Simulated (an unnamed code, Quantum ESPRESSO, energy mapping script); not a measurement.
**MnSe in the zinc-blende structure: exchange couplings from total energies (isotropic strain to volume × 1.05)**

How strongly do the moments of MnSe in the zinc-blende structure couple under PBE+U (4.6 eV), QE, GBRV? The plan is to run several orders and fit a Heisenberg model.

Calculated with Quantum ESPRESSO 7.5; PBE with U = 4.6 eV on Mn d, ortho-atomic projectors; plane waves, U on orthogonalised atomic orbitals unless named otherwise, collinear spin, no spin–orbit coupling.

## Step 1: Starting point

The structure is cubic, space group F-43m (No. 216). The conventional cell has a = 6.142 Å, b = 6.142 Å, c = 6.142 Å, α = 90.00°, β = 90.00°, γ = 90.00°. Mn has 4 Se at 2.66 Å nearest. Nearest to Se lie 4 Mn at 2.66 Å. zincblende prototype, lattice guessed from radii. Farther neighbours and most contacts between anions are not listed.

This cell was built for the study (zincblende prototype, lattice guessed from radii), not taken from an experiment; the compound need not form in this structure.

The parent cell was relaxed beforehand in the unnamed code under PBE with U = 4.2 eV on Mn d, ortho-atomic projectors, from parallel moments.

This cell differs from the relaxed one by: isotropic strain to volume × 1.05. Atoms follow the cell and are not relaxed.

The U corrects the self-interaction that lets semilocal functionals spread d and f electrons too far. Its value here is typed, not computed. These runs use Quantum ESPRESSO.

## Step 2: Parallel start in cell A (4 atoms)

The parallel order is the zero of energy for this cell and mesh.

The potential files are GBRV's for PBE; pw.x takes the functional from them.

pw.in reads:

```
&control
  calculation = 'scf'
  prefix = 'pw'
  outdir = './tmp/'
  pseudo_dir = './pseudo/'
  verbosity = 'low'
/
&system
  ibrav = 0
  nat = 4
  ntyp = 2
  ecutwfc = 45
  ecutrho = 360
  nbnd = 38
  occupations = 'smearing'
  smearing = 'fd'
  degauss = 0.00367493
  nspin = 2
  starting_magnetization(1) = 0.3000
/
&electrons
  conv_thr = 1.0e-08
  electron_maxstep = 120
  mixing_beta = 0.3
  mixing_mode = 'plain'
/
ATOMIC_SPECIES
  Mn 54.9380 Mn.upf
  Se 78.9710 Se.upf
CELL_PARAMETERS angstrom
  0.00000000 -3.07113912 -3.07113912
  -3.07113912 0.00000000 -3.07113912
  3.07113912 3.07113912 -6.14227824
ATOMIC_POSITIONS crystal
  Mn 0.50000000 0.50000000 0.50000000
  Mn 0.00000000 0.00000000 0.00000000
  Se 0.12500000 0.12500000 0.62500000
  Se 0.62500000 0.62500000 0.12500000
K_POINTS automatic
  6 6 6 0 0 0
HUBBARD {ortho-atomic}
U Mn-3d 4.6
```

Launch:

```console
OMP_NUM_THREADS=1 mpirun -n 8 pw.x -nk 8 -in pw.in > pw.out
```

Output:

```text
Program PWSCF v.7.5 starts
[...]
unit-cell volume          =     781.9069 (a.u.)^3
     number of atoms/cell      =            4
[...]
number of electrons       =        42.00
     number of Kohn-Sham states=           38
     kinetic-energy cutoff     =      45.0000  Ry
     charge density cutoff     =     360.0000  Ry
     scf convergence threshold =      1.0E-08
[...]
Exchange-correlation= SLA  PW   PBE  PBE
[...]
Hubbard projectors: ortho-atomic
     Hubbard parameters of DFT+U (Dudarev formulation) in eV:
[...]
atomic species   magnetization
[...]
6 Sym. Ops. (no inversion) found
[...]
number of k points=    32  Fermi-Dirac smearing, width (Ry)=  0.0037
[...]
Number of occupied Hubbard levels =   10.0000
     Atomic wfc used for Hubbard projectors are orthogonalized
[...]
iteration #  1     ecut=    45.00 Ry     beta= 0.30
[...]
Number of occupied Hubbard levels =    9.9651
     total energy              =    -509.45415283 Ry
     estimated scf accuracy    <       0.94667860 Ry
     total magnetization       =    10.00 Bohr mag/cell
     absolute magnetization    =    10.04 Bohr mag/cell
     iteration #  2     ecut=    45.00 Ry     beta= 0.30
[...]
total energy              =    -509.60381458 Ry
     estimated scf accuracy    <       0.05576077 Ry
     total magnetization       =    10.00 Bohr mag/cell
     absolute magnetization    =    10.03 Bohr mag/cell
     iteration #  3     ecut=    45.00 Ry     beta= 0.30
[...]
total energy              =    -509.62143666 Ry
     estimated scf accuracy    <       0.01933838 Ry
     total magnetization       =    10.00 Bohr mag/cell
     absolute magnetization    =    10.03 Bohr mag/cell
     iteration #  4     ecut=    45.00 Ry     beta= 0.30
[...]
total energy              =    -509.62276887 Ry
     estimated scf accuracy    <       0.00241132 Ry
     total magnetization       =    10.00 Bohr mag/cell
     absolute magnetization    =    10.07 Bohr mag/cell
     iteration #  5     ecut=    45.00 Ry     beta= 0.30
[...]
total energy              =    -509.62301006 Ry
     estimated scf accuracy    <       0.00024391 Ry
     total magnetization       =    10.00 Bohr mag/cell
     absolute magnetization    =    10.06 Bohr mag/cell
     iteration #  6     ecut=    45.00 Ry     beta= 0.30
[...]
total energy              =    -509.62314190 Ry
     estimated scf accuracy    <       0.00025028 Ry
     total magnetization       =    10.00 Bohr mag/cell
     absolute magnetization    =    10.07 Bohr mag/cell
     iteration #  7     ecut=    45.00 Ry     beta= 0.30
[...]
total energy              =    -509.62312965 Ry
     estimated scf accuracy    <       0.00006312 Ry
     total magnetization       =    10.00 Bohr mag/cell
     absolute magnetization    =    10.07 Bohr mag/cell
     iteration #  8     ecut=    45.00 Ry     beta= 0.30
[...]
total energy              =    -509.62314456 Ry
     estimated scf accuracy    <       0.00000086 Ry
     total magnetization       =    10.00 Bohr mag/cell
     absolute magnetization    =    10.07 Bohr mag/cell
     iteration #  9     ecut=    45.00 Ry     beta= 0.30
[...]
total energy              =    -509.62314728 Ry
     estimated scf accuracy    <       0.00000075 Ry
     total magnetization       =    10.00 Bohr mag/cell
     absolute magnetization    =    10.07 Bohr mag/cell
     iteration # 10     ecut=    45.00 Ry     beta= 0.30
[...]
total energy              =    -509.62314739 Ry
     estimated scf accuracy    <       0.00000025 Ry
     total magnetization       =    10.00 Bohr mag/cell
     absolute magnetization    =    10.07 Bohr mag/cell
     iteration # 11     ecut=    45.00 Ry     beta= 0.30
[...]
total energy              =    -509.62314747 Ry
     estimated scf accuracy    <       0.00000002 Ry
     total magnetization       =    10.00 Bohr mag/cell
     absolute magnetization    =    10.07 Bohr mag/cell
     iteration # 12     ecut=    45.00 Ry     beta= 0.30
[...]
Magnetic moment per site  (integrated on atomic sphere of radius R)
     atom   1 (R=0.253)  charge= 13.1650  magn=  4.5832
     atom   2 (R=0.253)  charge= 13.1650  magn=  4.5832
     atom   3 (R=0.253)  charge=  4.1936  magn= -0.0137
     atom   4 (R=0.253)  charge=  4.1936  magn= -0.0137
     End of self-consistent calculation
     =================== HUBBARD OCCUPATIONS ===================
     ------------------------ ATOM    1 ------------------------
     Tr[ns(  1)] (up, down, total) =   4.97855  0.18997  5.16851
     Atomic magnetic moment for atom   1 =   4.78858
     SPIN  1
     eigenvalues:
       0.994  0.994  0.994  0.998  0.998
     eigenvectors (columns):
      -0.000  0.000 -0.000 -0.556 -0.831
      -0.577 -0.245  0.779  0.000 -0.000
[...]
11.0063  11.0676  14.3711  14.4434  14.4434  14.8960
          k =-0.1768-0.1768 0.1768 (  3964 PWs)   bands (ev):
[...]
10.9693  10.9693  14.4125  14.4125  14.5957  14.5965
          k =-0.1768 0.0589-0.0589 (  3985 PWs)   bands (ev):
[...]
11.4917  11.9175  13.6660  14.7684  15.1671  15.5176
          k =-0.1179 0.1179-0.1179 (  3982 PWs)   bands (ev):
[...]
11.6234  11.7327  14.4435  14.4436  14.4784  15.0405
          k =-0.0589 0.1768-0.1768 (  3976 PWs)   bands (ev):
[...]
11.2519  11.7589  13.8774  14.1635  14.5252  15.6497
          k =-0.3536-0.1179 0.1179 (  3976 PWs)   bands (ev):
[...]
11.2276  11.7989  13.4637  13.6203  14.9667  15.8358
          k =-0.2946-0.0589 0.0589 (  3984 PWs)   bands (ev):
[...]
11.4406  11.6307  12.8459  13.8122  15.5720  15.6253
          k =-0.2357 0.0000-0.0000 (  3988 PWs)   bands (ev):
[...]
11.3667  11.3867  12.9553  14.4885  15.3960  15.6465
          k =-0.3536 0.1179-0.1179 (  3994 PWs)   bands (ev):
[...]
k =-0.2946 0.1768-0.1768 (  3984 PWs)   bands (ev):
[...]
k =-0.2357 0.2357-0.2357 (  4009 PWs)   bands (ev):
[...]
k =-0.5303-0.0589 0.0589 (  3990 PWs)   bands (ev):
[...]
k =-0.4714-0.0000 0.0000 (  3967 PWs)   bands (ev):
[...]
k =-0.4125 0.0589-0.0589 (  3990 PWs)   bands (ev):
[...]
k = 0.5303-0.1768 0.1768 (  3976 PWs)   bands (ev):
[...]
k = 0.5893-0.1179 0.1179 (  3991 PWs)   bands (ev):
[...]
k = 0.6482-0.0589 0.0589 (  3996 PWs)   bands (ev):
[... cut ...]
[...]
------ SPIN DOWN ----------
          k = 0.0000 0.0000-0.0000 (  3995 PWs)   bands (ev):
[...]
k = 0.0589 0.0589-0.0589 (  3995 PWs)   bands (ev):
[...]
k = 0.1179 0.1179-0.1179 (  4000 PWs)   bands (ev):
[...]
k =-0.1768-0.1768 0.1768 (  3964 PWs)   bands (ev):
[...]
k =-0.1768 0.0589-0.0589 (  3985 PWs)   bands (ev):
[...]
k =-0.1179 0.1179-0.1179 (  3982 PWs)   bands (ev):
[...]
k =-0.0589 0.1768-0.1768 (  3976 PWs)   bands (ev):
[...]
k =-0.3536-0.1179 0.1179 (  3976 PWs)   bands (ev):
[...]
k =-0.2946-0.0589 0.0589 (  3984 PWs)   bands (ev):
[...]
k =-0.2357 0.0000-0.0000 (  3988 PWs)   bands (ev):
[...]
k =-0.3536 0.1179-0.1179 (  3994 PWs)   bands (ev):
[...]
k =-0.2946 0.1768-0.1768 (  3984 PWs)   bands (ev):
[...]
k =-0.2357 0.2357-0.2357 (  4009 PWs)   bands (ev):
[...]
k =-0.5303-0.0589 0.0589 (  3990 PWs)   bands (ev):
[...]
k =-0.4714-0.0000 0.0000 (  3967 PWs)   bands (ev):
[...]
k =-0.4125 0.0589-0.0589 (  3990 PWs)   bands (ev):
[...]
k = 0.5303-0.1768 0.1768 (  3976 PWs)   bands (ev):
[...]
k = 0.5893-0.1179 0.1179 (  3991 PWs)   bands (ev):
[...]
k = 0.6482-0.0589 0.0589 (  3996 PWs)   bands (ev):
[...]
k = 0.3536-0.3536 0.3536 (  4018 PWs)   bands (ev):
[...]
k =-0.2946-0.0589-0.1768 (  3983 PWs)   bands (ev):
[...]
k =-0.2357 0.0000-0.2357 (  3971 PWs)   bands (ev):
[...]
k =-0.4714-0.2357 0.0000 (  3985 PWs)   bands (ev):
[...]
k =-0.4125-0.1768-0.0589 (  3988 PWs)   bands (ev):
[...]
k = 0.5893-0.3536 0.1179 (  3980 PWs)   bands (ev):
[...]
k = 0.6482-0.2946 0.0589 (  3970 PWs)   bands (ev):
[...]
k = 0.7071-0.2357 0.0000 (  3989 PWs)   bands (ev):
[...]
k = 0.4125-0.5303 0.2946 (  3987 PWs)   bands (ev):
[...]
13.1506  14.0286  15.3326  15.3678  16.4619  17.1796
          k = 0.4714-0.4714 0.2357 (  3991 PWs)   bands (ev):
[...]
13.0340  14.1870  15.0414  15.2698  17.0089  17.2534
          k = 0.5303-0.4125 0.1768 (  3993 PWs)   bands (ev):
[...]
13.2904  14.0611  14.8885  14.9765  16.7199  17.6033
          k = 0.4714-0.4714 0.0000 (  3989 PWs)   bands (ev):
[...]
8.6879   8.7154  10.2334  10.5598  11.1473  11.3231  12.1158  12.9439
    13.4021  13.5532  14.2872  14.7960  15.9608  16.7756
          k = 0.5303-0.4125-0.0589 (  3982 PWs)   bands (ev):
   -72.2761 -72.2761 -41.1035 -41.1035 -41.1031 -41.1031 -41.1030 -41.1030
    -7.0575  -7.0575   1.5897   1.5897   2.1417   2.1417   2.9631   2.9631
     7.3081   7.3081   7.9186   7.9186   8.1459   8.1459   8.4718   8.4718
     8.7017   8.7017  10.3624  10.3624  11.2694  11.2694  12.4450  12.4450
    13.5313  13.5313  14.5811  14.5811  16.2703  16.2703
     the Fermi energy is     5.2169 ev
!    total energy              =    -509.62314753 Ry
     estimated scf accuracy    <          1.3E-10 Ry
     smearing contrib. (-TS)   =      -0.00000079 Ry
     internal energy E=F+TS    =    -509.62314674 Ry
     The total energy is F=E-TS. E is the sum of the following terms:
     one-electron contribution =    -347.08845375 Ry
     hartree contribution      =     181.18066504 Ry
     xc contribution           =    -112.72119369 Ry
     ewald contribution        =    -231.06257204 Ry
     Hubbard energy            =       0.06840770 Ry
     total magnetization       =    10.00 Bohr mag/cell
     absolute magnetization    =    10.07 Bohr mag/cell
     convergence has been achieved in  12 iterations
=------------------------------------------------------------------------------=
   JOB DONE.
=------------------------------------------------------------------------------=
```

It took 35 s on 8 MPI ranks of Arm Neoverse V1, shared host; peak memory 1.4 GiB.

Spin moment in the sphere by atom:

```csv
atom,spin moment in the sphere (μB)
Mn1,4.58
Mn2,4.58
Se3,-0.01
Se4,-0.01
```

The run ends ferromagnetic.

## Step 3: Run 2 (compensated +−; cell A, 4 atoms)

This order reverses 6 of the 12 neighbours at 4.34 Å and 6 of the 6 neighbours at 6.14 Å, counted for an average magnetic atom.

Edit pw.in of step 2 so:

```diff
@@ -10,6 +10,6 @@
   nat = 4
-  ntyp = 2
+  ntyp = 3
   ecutwfc = 45
   ecutrho = 360
-  nbnd = 38
+  nbnd = 33
   occupations = 'smearing'
@@ -19,2 +19,3 @@
   starting_magnetization(1) = 0.3000
+  starting_magnetization(2) = -0.3000
 /
@@ -27,3 +28,4 @@
 ATOMIC_SPECIES
-  Mn 54.9380 Mn.upf
+  Mn1 54.9380 Mn.upf
+  Mn2 54.9380 Mn.upf
   Se 78.9710 Se.upf
@@ -34,4 +36,4 @@
 ATOMIC_POSITIONS crystal
-  Mn 0.50000000 0.50000000 0.50000000
-  Mn 0.00000000 0.00000000 0.00000000
+  Mn1 0.50000000 0.50000000 0.50000000
+  Mn2 0.00000000 0.00000000 0.00000000
   Se 0.12500000 0.12500000 0.62500000
@@ -41,2 +43,3 @@
 HUBBARD {ortho-atomic}
-U Mn-3d 4.6
+U Mn1-3d 4.6
+U Mn2-3d 4.6
```

Output:

```text
[banner, memory and clock lines left out]
Program PWSCF v.7.5 starts
[...]
unit-cell volume          =     781.9069 (a.u.)^3
     number of atoms/cell      =            4
[...]
number of electrons       =        42.00
     number of Kohn-Sham states=           33
     kinetic-energy cutoff     =      45.0000  Ry
     charge density cutoff     =     360.0000  Ry
     scf convergence threshold =      1.0E-08
[...]
Exchange-correlation= SLA  PW   PBE  PBE
[...]
Hubbard projectors: ortho-atomic
     Hubbard parameters of DFT+U (Dudarev formulation) in eV:
[...]
atomic species   magnetization
[...]
6 Sym. Ops. (no inversion) found
[...]
number of k points=    32  Fermi-Dirac smearing, width (Ry)=  0.0037
[...]
Number of occupied Hubbard levels =   10.0000
     Atomic wfc used for Hubbard projectors are orthogonalized
[...]
iteration #  1     ecut=    45.00 Ry     beta= 0.30
[...]
Number of occupied Hubbard levels =    9.9794
     total energy              =    -509.45817789 Ry
     estimated scf accuracy    <       0.93728354 Ry
     total magnetization       =    -0.00 Bohr mag/cell
     absolute magnetization    =     9.88 Bohr mag/cell
     iteration #  2     ecut=    45.00 Ry     beta= 0.30
[...]
total energy              =    -509.60245505 Ry
     estimated scf accuracy    <       0.06016122 Ry
     total magnetization       =    -0.00 Bohr mag/cell
     absolute magnetization    =     9.94 Bohr mag/cell
     iteration #  3     ecut=    45.00 Ry     beta= 0.30
[...]
total energy              =    -509.62277486 Ry
     estimated scf accuracy    <       0.02099289 Ry
     total magnetization       =    -0.00 Bohr mag/cell
     absolute magnetization    =     9.93 Bohr mag/cell
[...]
total energy              =    -509.62559030 Ry
[...]
iteration # 11     ecut=    45.00 Ry     beta= 0.30
[...]
total energy              =    -509.62559036 Ry
     estimated scf accuracy    <       0.00000003 Ry
     total magnetization       =     0.00 Bohr mag/cell
     absolute magnetization    =     9.97 Bohr mag/cell
     iteration # 12     ecut=    45.00 Ry     beta= 0.30
[...]
Magnetic moment per site  (integrated on atomic sphere of radius R)
     atom   1 (R=0.253)  charge= 13.1677  magn=  4.5537
     atom   2 (R=0.253)  charge= 13.1677  magn= -4.5537
     atom   3 (R=0.253)  charge=  4.1920  magn= -0.0086
[...]
3.2543   3.2543   4.0180   4.4300   4.4300   5.9209   7.8462   8.1681
[...]
11.7393
          k = 0.0589 0.0589-0.0589 (  3995 PWs)   bands (ev):
[...]
11.7973
          k = 0.1179 0.1179-0.1179 (  4000 PWs)   bands (ev):
[...]
11.9403
          k =-0.1768-0.1768 0.1768 (  3964 PWs)   bands (ev):
[...]
k =-0.1768 0.0589-0.0589 (  3985 PWs)   bands (ev):
[...]
k =-0.1179 0.1179-0.1179 (  3982 PWs)   bands (ev):
[...]
k =-0.0589 0.1768-0.1768 (  3976 PWs)   bands (ev):
[...]
k =-0.3536-0.1179 0.1179 (  3976 PWs)   bands (ev):
[...]
k =-0.2946-0.0589 0.0589 (  3984 PWs)   bands (ev):
[...]
k = 0.5303-0.1768 0.1768 (  3976 PWs)   bands (ev):
[...]
k = 0.5893-0.1179 0.1179 (  3991 PWs)   bands (ev):
[...]
k = 0.6482-0.0589 0.0589 (  3996 PWs)   bands (ev):
[...]
[... cut ...]
[...]
k = 0.5303-0.4125-0.0589 (  3982 PWs)   bands (ev):
[...]
------ SPIN DOWN ----------
          k = 0.0000 0.0000-0.0000 (  3995 PWs)   bands (ev):
[...]
k = 0.0589 0.0589-0.0589 (  3995 PWs)   bands (ev):
[...]
k = 0.1179 0.1179-0.1179 (  4000 PWs)   bands (ev):
[...]
k =-0.4714-0.0000 0.0000 (  3967 PWs)   bands (ev):
[...]
k =-0.4125 0.0589-0.0589 (  3990 PWs)   bands (ev):
[...]
k =-0.2946-0.0589-0.1768 (  3983 PWs)   bands (ev):
[...]
k =-0.2357 0.0000-0.2357 (  3971 PWs)   bands (ev):
[...]
k =-0.4714-0.2357 0.0000 (  3985 PWs)   bands (ev):
[...]
k =-0.4125-0.1768-0.0589 (  3988 PWs)   bands (ev):
[...]
k = 0.5303-0.4125 0.1768 (  3993 PWs)   bands (ev):
[...]
k = 0.4714-0.4714 0.0000 (  3989 PWs)   bands (ev):
[...]
12.9904
          k = 0.5303-0.4125-0.0589 (  3982 PWs)   bands (ev):
[...]
1.5786   2.2051   2.4434   3.1440   3.2311   7.4251   7.8145   8.1053
     8.2492   8.5507   9.6638   9.7383  10.4422  10.9314  11.8347  12.1264
    13.0670
     the Fermi energy is     5.2329 ev
!    total energy              =    -509.62559041 Ry
     estimated scf accuracy    <          6.3E-09 Ry
     smearing contrib. (-TS)   =      -0.00000000 Ry
     internal energy E=F+TS    =    -509.62559041 Ry
     The total energy is F=E-TS. E is the sum of the following terms:
     one-electron contribution =    -347.15034940 Ry
     hartree contribution      =     181.22833699 Ry
     xc contribution           =    -112.71448732 Ry
     ewald contribution        =    -231.06257204 Ry
     Hubbard energy            =       0.07348135 Ry
     total magnetization       =    -0.00 Bohr mag/cell
     absolute magnetization    =     9.97 Bohr mag/cell
     convergence has been achieved in  12 iterations
```

Wall time 35 s (8 MPI ranks); peak memory 1.4 GiB; 4.6 min of CPU time.

Spin moment in the sphere by atom:

```csv
atom,spin moment in the sphere (μB)
Mn1,4.55
Mn2,-4.55
Se3,-0.01
Se4,0.01
```

The run ends antiferromagnetic, 16.62 meV a magnetic atom below the parallel order of its cell.

## Step 4: Order 3: parallel, cell B of 4 atoms

A new cell needs its own zero of energy.

This run holds the same structure in another cell (c 7.523 → 6.142 Å, α 73.2 → 90.0°, β 73.2 → 90.0°, γ 60.0 → 90.0°).

pw.in reads:

```
&control
  calculation = 'scf'
  prefix = 'pw'
  outdir = './tmp/'
  pseudo_dir = './pseudo/'
  verbosity = 'low'
/
&system
  ibrav = 0
  nat = 4
  ntyp = 2
  ecutwfc = 45
  ecutrho = 360
  nbnd = 38
  occupations = 'smearing'
  smearing = 'fd'
  degauss = 0.00367493
  nspin = 2
  starting_magnetization(1) = 0.3000
/
&electrons
  conv_thr = 1.0e-08
  electron_maxstep = 120
  mixing_beta = 0.3
  mixing_mode = 'plain'
/
ATOMIC_SPECIES
  Mn 54.9380 Mn.upf
  Se 78.9710 Se.upf
CELL_PARAMETERS angstrom
  0.00000000 -3.07113912 -3.07113912
  0.00000000 3.07113912 -3.07113912
  6.14227824 0.00000000 0.00000000
ATOMIC_POSITIONS crystal
  Mn 0.50000000 0.50000000 0.50000000
  Mn 0.00000000 0.00000000 0.00000000
  Se 0.00000000 0.50000000 0.75000000
  Se 0.50000000 0.00000000 0.25000000
K_POINTS automatic
  5 5 4 0 0 0
HUBBARD {ortho-atomic}
U Mn-3d 4.6
```

Output:

```text
[banner, memory and clock lines left out]
Program PWSCF v.7.5 starts
[...]
unit-cell volume          =     781.9069 (a.u.)^3
     number of atoms/cell      =            4
[...]
number of electrons       =        42.00
     number of Kohn-Sham states=           38
     kinetic-energy cutoff     =      45.0000  Ry
     charge density cutoff     =     360.0000  Ry
[...]
The total energy is F=E-TS. E is the sum of the following terms:
     one-electron contribution =    -347.09011106 Ry
     hartree contribution      =     181.18311739 Ry
     xc contribution           =    -112.72179517 Ry
     ewald contribution        =    -231.06257204 Ry
     Hubbard energy            =       0.06841772 Ry
     total magnetization       =    10.00 Bohr mag/cell
     absolute magnetization    =    10.07 Bohr mag/cell
     convergence has been achieved in  12 iterations
[key lines of the parts left out:]
!    total energy              =    -509.62294458 Ry
the Fermi energy is     5.2103 ev
```

The job ended after 22 s (8 MPI ranks; peak memory 1.2 GiB).

The run ends ferromagnetic. For each magnetic atom its energy differs from the parallel run of the first cell by 1.38 meV, an error that one common reference would have brought in.

(Part 1 of 2 ends here.)

[Logs and program files are shortened in this print: banners, set-up blocks, solver, clock and traceback lines can be left out without a mark of their own.]

[Logs are printed without paths, hosts, clocks, repeated set-up lines and the standing remarks that a program may print on its own settings, such as how far it seeks lower states.]

[Hosts, paths, dates, database ids (printed as entryN), source tags and the programs' standing remarks are cut or masked in the printed files.]

[Where a cell is said to come from a database of computed structures, the database is the Materials Project.]
